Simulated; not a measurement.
# 2H-TiI2 monolayer in a perpendicular field

What dipole does a perpendicular field induce in the 2H-TiI2 monolayer, and does the gap follow? A positive field points along +c.

Main program and level: unnamed code; plane-wave DFT, PBE-D3(BJ), built-in PAW.

Report form: the programs' logs are mostly left out.

### 1. The structure

The cell holds 3 atoms: 2 I and 1 Ti. Cell: a = 3.865 Å, b = 3.865 Å, c = 38.598 Å, α = 90.0°, β = 90.0°, γ = 120.0°. Vacuum lies along c.

Structure file:

```cif
data_structure
_symmetry_space_group_name_H-M 'P 1'
_symmetry_Int_Tables_number 1
_cell_length_a 3.8650
_cell_length_b 3.8650
_cell_length_c 38.5977
_cell_angle_alpha 90.000
_cell_angle_beta 90.000
_cell_angle_gamma 120.000
_cell_volume 499.32
loop_
_atom_site_label
_atom_site_type_symbol
_atom_site_fract_x
_atom_site_fract_y
_atom_site_fract_z
_atom_site_occupancy
I1 I 0.33333 0.66667 0.45080 1
Ti2 Ti 0.00000 0.00000 0.50000 1
I3 I 0.33333 0.66667 0.54920 1
```

### 2. Relaxation

The starting cell is a guess, so the in-plane lattice and the atoms are relaxed first, with the slab cut off from its images along the normal.

File input.yaml:

```yaml
crystal:
  lattice:
    - [3.86496, 0.0, 0.0]
    - [-1.93248, 3.3471535446, 0.0]
    - [0.0, 0.0, 38.5976807319]
  atoms:
    - { symbol: I, position: [0.3333333333, 0.6666666667, 0.4508042885] }
    - { symbol: Ti, position: [0.0, 0.0, 0.5] }
    - { symbol: I, position: [0.3333333333, 0.6666666667, 0.5491957115] }
  periodic: [true, true, false]
kpoints:
  mp_grid: { grid: [12, 12, 1] }
hamiltonian:
  xc: pbe
  dispersion: d3bj
scf:
  occupations: { method: fermi_dirac, width: 0.05 }
  convergence: { dr2_threshold: 1.0e-09 }
relax:
  f_tol: 0.004
  max_steps: 90
  cell: {}
output:
  write_potential: true
  write_density: true
  volumetric_format: npy
```

Run with:

```bash
dft run input.yaml --threads 2 --pin off --max-ram 3072MiB --backend cpu --events-out ev --progress --plain --runs-dir out
```

Elapsed: 81 s, on 2 threads of Arm Neoverse V1, shared host; peak memory 0.73 GiB; 2.7 min of CPU time.

Step by step:

```tsv
step	energy less that of the first step (eV)	largest force component (eV/Å)	volume (Å³)
1	0.0000	0.8582	499.32
2	-0.1136	0.7912	484.01
3	-0.2109	0.0737	468.45
4	-0.2188	0.0169	458.91
5	-0.2189	0.0011	458.08
6*	-0.2180	0.0009	458.08
```

Relaxation steps marked * repeat the geometry before them on a plane-wave basis chosen anew for their cell, so energy and pressure can jump there.

The run keeps the 12 symmetry operations that it works with, so distortions that break them were not tested.

```tsv
cell as run	before	after	change
a (Å)	3.865	3.702	-4.2 %
b (Å)	3.865	3.702	-4.2 %
```

The atoms that moved most (Å, along periodic axes as changes of fractional coordinates times the final cell, across vacuum about the mean position):

```tsv
atom	dx	dy	dz	length
I3	0.000	0.000	-0.089	0.089
I1	0.000	0.000	0.089	0.089
```

Final coordinates:

```xyz
3
Lattice="3.7019 0.0000 0.0000 -1.8509 3.2059 0.0000 0.0000 0.0000 38.5977" Properties=species:S:1:pos:R:3
I     0.0000    2.1373   17.4894
Ti    0.0000    0.0000   19.2988
I     0.0000    2.1373   21.1083
```

The lattice constant a goes from 3.865 to 3.702 Å.

### 3. Atoms held, field 0

A sawtooth potential applies the field, turning back in the middle of the vacuum. With the dipole correction the typed value is the field outside the slab. The induced dipole is small, so the SCF threshold is tight.

The cell differs from the one that the last finished run ended in (c 38.598 → 21.619 Å).

File input.yaml:

```yaml
crystal:
  lattice:
    - [3.7018980481, 0.0, 0.0]
    - [-1.850949024, 3.2059377518, 0.0]
    - [0.0, 0.0, 21.6188262424]
  atoms:
    - { symbol: I, position: [0.3333333333, 0.6666666667, 0.4163038224] }
    - { symbol: Ti, position: [0.0, 0.0, 0.5] }
    - { symbol: I, position: [0.3333333333, 0.6666666667, 0.5836961776] }
kpoints:
  mp_grid: { grid: [12, 12, 1] }
  band_path:
    path: [[0, 0, 0], [0.5, 0, 0], [0.33333333, 0.33333333, 0], [0, 0, 0]]
    npoints: 16
hamiltonian:
  xc: pbe
  dispersion: d3bj
scf:
  occupations: { method: fermi_dirac, width: 0.02585 }
  convergence: { dr2_threshold: 1.0e-10 }
efield:
  axis: 3
  dipole_correction: true
  ramp_position: 0.97
  ramp_width: 0.06
  amplitude: 0
output:
  dos: { projected: true, e_range: [-6, 5] }
  write_potential: true
  write_density: true
  volumetric_format: npy
  elf: true
```

Elapsed: 16 s, on 2 threads; peak memory 0.55 GiB; 31 s of CPU time.

Numbers from this step:

| Quantity | Value |
| --- | --- |
| dipole along the normal | 2.89e-6 e·Å |
| gap along the path | 0.6719 eV |
| smallest direct gap along the path | 0.7582 eV |
| ionisation energy, upper face | 3.608 eV |
| electron affinity, upper face | 2.936 eV |
| gap, the smaller of path and mesh | 0.6719 eV |

Running mean over a fixed 2.7 Å (it still follows the layers) of the planar mean; the ramp of the sawtooth is left out. Electron's electrostatic potential energy less the Fermi level against z:

```tsv
z (Å)	electron's electrostatic potential energy less the Fermi level (eV)
3	3.29
4	3.29
5	3.29
6	3.22
7	2.11
8	-0.741
9	-3.70
10	-5.82
11	-5.93
12	-5.44
13	-2.60
14	0.358
15	2.88
16	3.27
17	3.29
18	3.29
```

The density of states has structure finer than the step of the table below, so its rows give means over 0.2 eV, whole bins alone (the curve runs from -6 to 1.94 eV). Peaks (eV: height): -5.28: 5.81, -4.07: 7.39, -3.82: 6.96, -3.60: 20.3, 0.67: 14.8, 0.89: 10.4, 1.44: 17.0.

The density of states by energy, zero at the Fermi level of the run, which the smearing sets inside the gap; means over each step:

```tsv
energy (eV)	density of states (states/eV a cell)
-5.8	3.34
-5.6	2.01
-5.4	4.36
-5.2	3.14
-5.0	1.56
-4.8	1.60
-4.6	1.71
-4.4	1.98
-4.2	2.51
-4.0	3.49
-3.8	4.61
-3.6	6.64
-3.4	3.76
-3.2	2.81
-3.0	2.08
-2.8	0.908
-2.6	0.617
-2.4	0.0833
-2.2	0
-2.0	0
-1.8	0
-1.6	0
-1.4	0
-1.2	0.609
-1.0	2.46
-0.8	3.95
-0.6	1.87
-0.4	0.528
-0.2	5.3e-4
0.0	0
0.2	0
0.4	3.43
0.6	9.37
0.8	9.16
1.0	6.26
1.2	3.37
1.4	5.10
1.6	2.81
1.8	0.129
```

Projected DOS per atom over height of the atomic layer and energy from the Fermi level. Layers: I Ti I from below.

Ten even steps from '0' (0.0 states/eV) to '9' (8.6 states/eV), each cell a mean:
```
000
030
040
090
020
000
000
030
010
000
000
000
000
000
101
303
101
101
000
101
101
101
```
Columns: height of the atomic layer (Å) from 9 to 12.6; rows upwards: energy from the Fermi level (eV) from -5.96 to 1.96.

Electronic bands along the path, in eV, zero at the Fermi level of the run, which the smearing sets inside the gap:

```tsv
point	band 20	band 21	band 22	band 23	band 24	band 25	band 26	band 27
Γ	-2.93	-2.43	-2.43	-0.63	0.70	0.70	0.77	0.77
halfway	-3.79	-3.19	-3.11	-0.88	0.48	0.63	0.78	1.20
M	-3.75	-3.62	-3.33	-1.20	0.80	0.90	1.35	1.46
halfway	-4.45	-4.42	-3.59	-0.72	0.67	1.01	1.06	1.56
K	-5.20	-5.15	-3.58	-0.32	0.44	0.87	1.20	1.73
halfway	-3.96	-3.60	-3.44	-0.80	0.36	0.72	0.75	1.38
Γ	-2.93	-2.43	-2.43	-0.63	0.70	0.70	0.77	0.77
```

ELF in the ca plane at fractional y = 0.667, with atoms of I within 0.2 Å of it. It is the smooth field of the valence electrons, not physical close to the nuclei.

Ten even steps from '0' (0.00) to '9' (0.81), each cell a mean:
```
00000000000000001234442111124443210000000000
00000000000000000011211011011211000000000000
00000000000000012355653111135655321000000000
00000000000000247888887311378888874200000000
00000000000002579986678622687668997520000000
00000000000013699863357622675336899631000000
00000000000013699853346622664335899631000000
00000000000013689863357622675337898631000000
00000000000002479987778522587778997420000000
00000000000000146888886311368888864100000000
```
Columns run along c (16.0 Å, from fractional 0.09 to 0.83 of the cell), rows up along a (3.7 Å). Atoms in or near the plane, at fractional coordinates: I at (0.42, 0.33), I at (0.58, 0.33).

Valence density in the ca plane at fractional y = 0.667, with atoms of I within 0.2 Å of it. It is the smooth field of the valence electrons, not physical close to the nuclei.

Ten steps, logarithmic in the rise over the least value, from '0' (0 e/Å³) to '9' (15 e/Å³), each cell a mean:
```
00000000000000000011111111111111000000000000
00000000000000000001111122111110000000000000
00000000000000000011111111111111000000000000
00000000000000000123322111122332100000000000
00000000000000001246643211234654210000000000
00000000000000002369963211237996320000000000
00000000000000012479974211247997420000000000
00000000000000002368863211236886320000000000
00000000000000001235543211234553210000000000
00000000000000000122322111122322100000000000
```
Columns run along c (16.0 Å, from fractional 0.09 to 0.83 of the cell), rows up along a (3.7 Å). Atoms in or near the plane, at fractional coordinates: I at (0.42, 0.33), I at (0.58, 0.33).

Electrostatic potential energy in the ca plane at fractional y = 0.667, with atoms of I within 0.2 Å of it. With pseudopotentials it is smooth inside the atoms' cores, unlike the true potential.

Ten even steps from '0' (-18 eV) to '9' (5 eV), each cell a mean:
```
99999999999999999998888766788889999999999999
99999999999999999999988655688999999999999999
99999999999999999988888766788888999999999999
99999999999999999853357777775335899999999999
99999999999999998500004788740000589999999999
99999999999999997117711688612771279999999999
99999999999999997139930688604993179999999999
99999999999999997206611688611660279999999999
99999999999999998510015788740001589999999999
99999999999999999864467777776446899999999999
```
Columns run along c (16.0 Å, from fractional 0.09 to 0.83 of the cell; values clipped at the 3rd and 97th percentile), rows up along a (3.7 Å). Atoms in or near the plane, at fractional coordinates: I at (0.42, 0.33), I at (0.58, 0.33).

The gap is 0.67 eV, with the valence edge 3.61 eV and the conduction edge 2.94 eV under the upper vacuum level. Spin-orbit coupling, left out in this run, matters for the bands of elements this heavy.

### 4. Single point, field 0.1 V/Å

input.yaml: that of step 3 with these lines changed.

```diff
@@ -25,5 +25,4 @@
   ramp_width: 0.06
-  amplitude: 0
+  amplitude: 0.1
 output:
-  dos: { projected: true, e_range: [-6, 5] }
   write_potential: true
@@ -31,2 +30 @@
   volumetric_format: npy
-  elf: true
```

Wall time 16 s (2 threads); peak memory 0.49 GiB; 31 s of CPU time.

The dipole is 0.0390 e·Å, and the gap 0.672 eV.

### 5. Single point, field -0.1 V/Å

input.yaml: that of step 4 with these lines changed.

```diff
@@ -25,3 +25,3 @@
   ramp_width: 0.06
-  amplitude: 0.1
+  amplitude: -0.1
 output:
```

Run time: 16 s. Hardware: 2 threads; peak memory 0.49 GiB.

The dipole is -0.0390 e·Å, and the gap 0.672 eV.

### 6. Response, atoms held

This step: plane-wave DFT, PBE-D3(BJ), built-in PAW; response to a field along the normal, atoms held.

The dipoles give the slope, and the difference of two potentials shows where the field is screened.

Numbers from this step:

```yaml
equivalent_conductor_thickness_p_eps_0ae: 5.944 Å
distance_between_the_outer_atoms: 3.619 Å
```

Table of dipole of the cell by applied field:

```tsv
applied field (V/Å)	dipole of the cell (e·Å)
-0.1000	-0.0390
0.0000	2.9e-6
0.1000	0.0390
```

Local field over the applied field, running mean. From the potentials at -0.1 and 0.1 V/Å; running mean over 2.5 Å. Local field over applied field against z:

```tsv
z (Å)	local field over applied field
4.5	0.997
5.0	0.992
5.5	0.980
6.0	0.948
6.5	0.877
7.0	0.749
7.5	0.586
8.0	0.409
8.5	0.243
9.0	0.129
9.5	0.0849
10.0	0.0823
10.5	0.0889
11.0	0.0894
11.5	0.0840
12.0	0.0822
12.5	0.112
13.0	0.210
13.5	0.367
14.0	0.544
14.5	0.712
15.0	0.851
15.5	0.935
16.0	0.974
16.5	0.990
17.0	0.996
17.5	0.999
```

Electrons, planar mean, per unit field. Table of induced electron density by z:

z (Å), induced electron density (e/Å³ per V/Å) and a bar from the least value:
```
     4.04    0.00001 ###############
     4.47    0.00001 ###############
     4.76    0.00002 ###############
     5.19    0.00005 ###############
     5.48    0.00009 ###############
     5.91    0.00021 ################
     6.20    0.00036 #################
     6.63    0.00080 ###################
     6.92    0.00132 #####################
     7.35    0.00250 ##########################
     7.64    0.00327 ##############################
     8.07    0.00299 #############################
     8.36    0.00159 ######################
     8.79    0.00128 #####################
     9.22    0.00032 ################
     9.51    0.00012 ################
     9.94   -0.00117 ##########
    10.23   -0.00106 ##########
    10.67   -0.00001 ###############
    10.95    0.00001 ###############
    11.39    0.00106 ####################
    11.67    0.00117 ####################
    12.11   -0.00012 ##############
    12.39   -0.00032 ##############
    12.83   -0.00128 #########
    13.26   -0.00159 ########
    13.55   -0.00299 #
    13.98   -0.00327 
    14.27   -0.00250 ####
    14.70   -0.00132 #########
    14.99   -0.00080 ###########
    15.42   -0.00036 #############
    15.71   -0.00021 ##############
    16.14   -0.00009 ###############
    16.43   -0.00005 ###############
    16.86   -0.00002 ###############
    17.15   -0.00001 ###############
    17.58   -0.00001 ###############
```

The smaller of the gaps on the path and on the k-mesh, counted as 0 under 0.03 eV. The gap stays at 0.672 eV for applied field from -0.1 to 0.1 V/Å.

By hand: between -0.1 and 0.1 V/Å the dipole changes by 0.07798 e·Å, a slope of 0.3899 e·Å²/V. A perfect conductor of thickness t has p = ε₀AEt, so t = 180.95 × 0.3899 / 11.868 = 5.94 Å (e/ε₀ = 180.95 V·Å, A in Å²).

The induced dipole is that of a conductor 5.94 Å thick.

### 7. Results

| Quantity | Value |
| --- | --- |
| gap without field | 0.672 eV |
| ionisation energy, upper face | 3.61 eV |
| electron affinity, upper face | 2.94 eV |
| equivalent conductor thickness, atoms held | 5.94 Å |

In words: The induced dipole equals that of a perfect conductor 5.94 Å thick, while the outer atoms lie 3.62 Å apart; an out-of-plane ε follows only once a thickness t is chosen, by 1 − 1/ε = 5.94 Å / t. The gap stays within 0.01 eV of 0.67 eV over the fields run, up to 0.1 V/Å in size. Semilocal functionals give gaps that are too small, and excitons are not included. Spin-orbit coupling is left out, which matters for the bands of elements this heavy.

[Logs are printed without paths, hosts, clocks, repeated set-up lines and the standing remarks that a program may print on its own settings, such as how far it seeks lower states.]

[Hosts, paths, dates, database ids (printed as entryN), source tags and the programs' standing remarks are cut or masked in the printed files.]

[Maps of the electrostatic potential energy from the program leave out the sawtooth potential of an applied field or a dipole correction, so their vacuum need not be flat; planar profiles and work functions include it.]

[The density of states shown here was stored with 400 of the rows of the run's finer table, so its peaks can read low, often by over a quarter, or be missed, and its means over a window can be off by a tenth or more.]
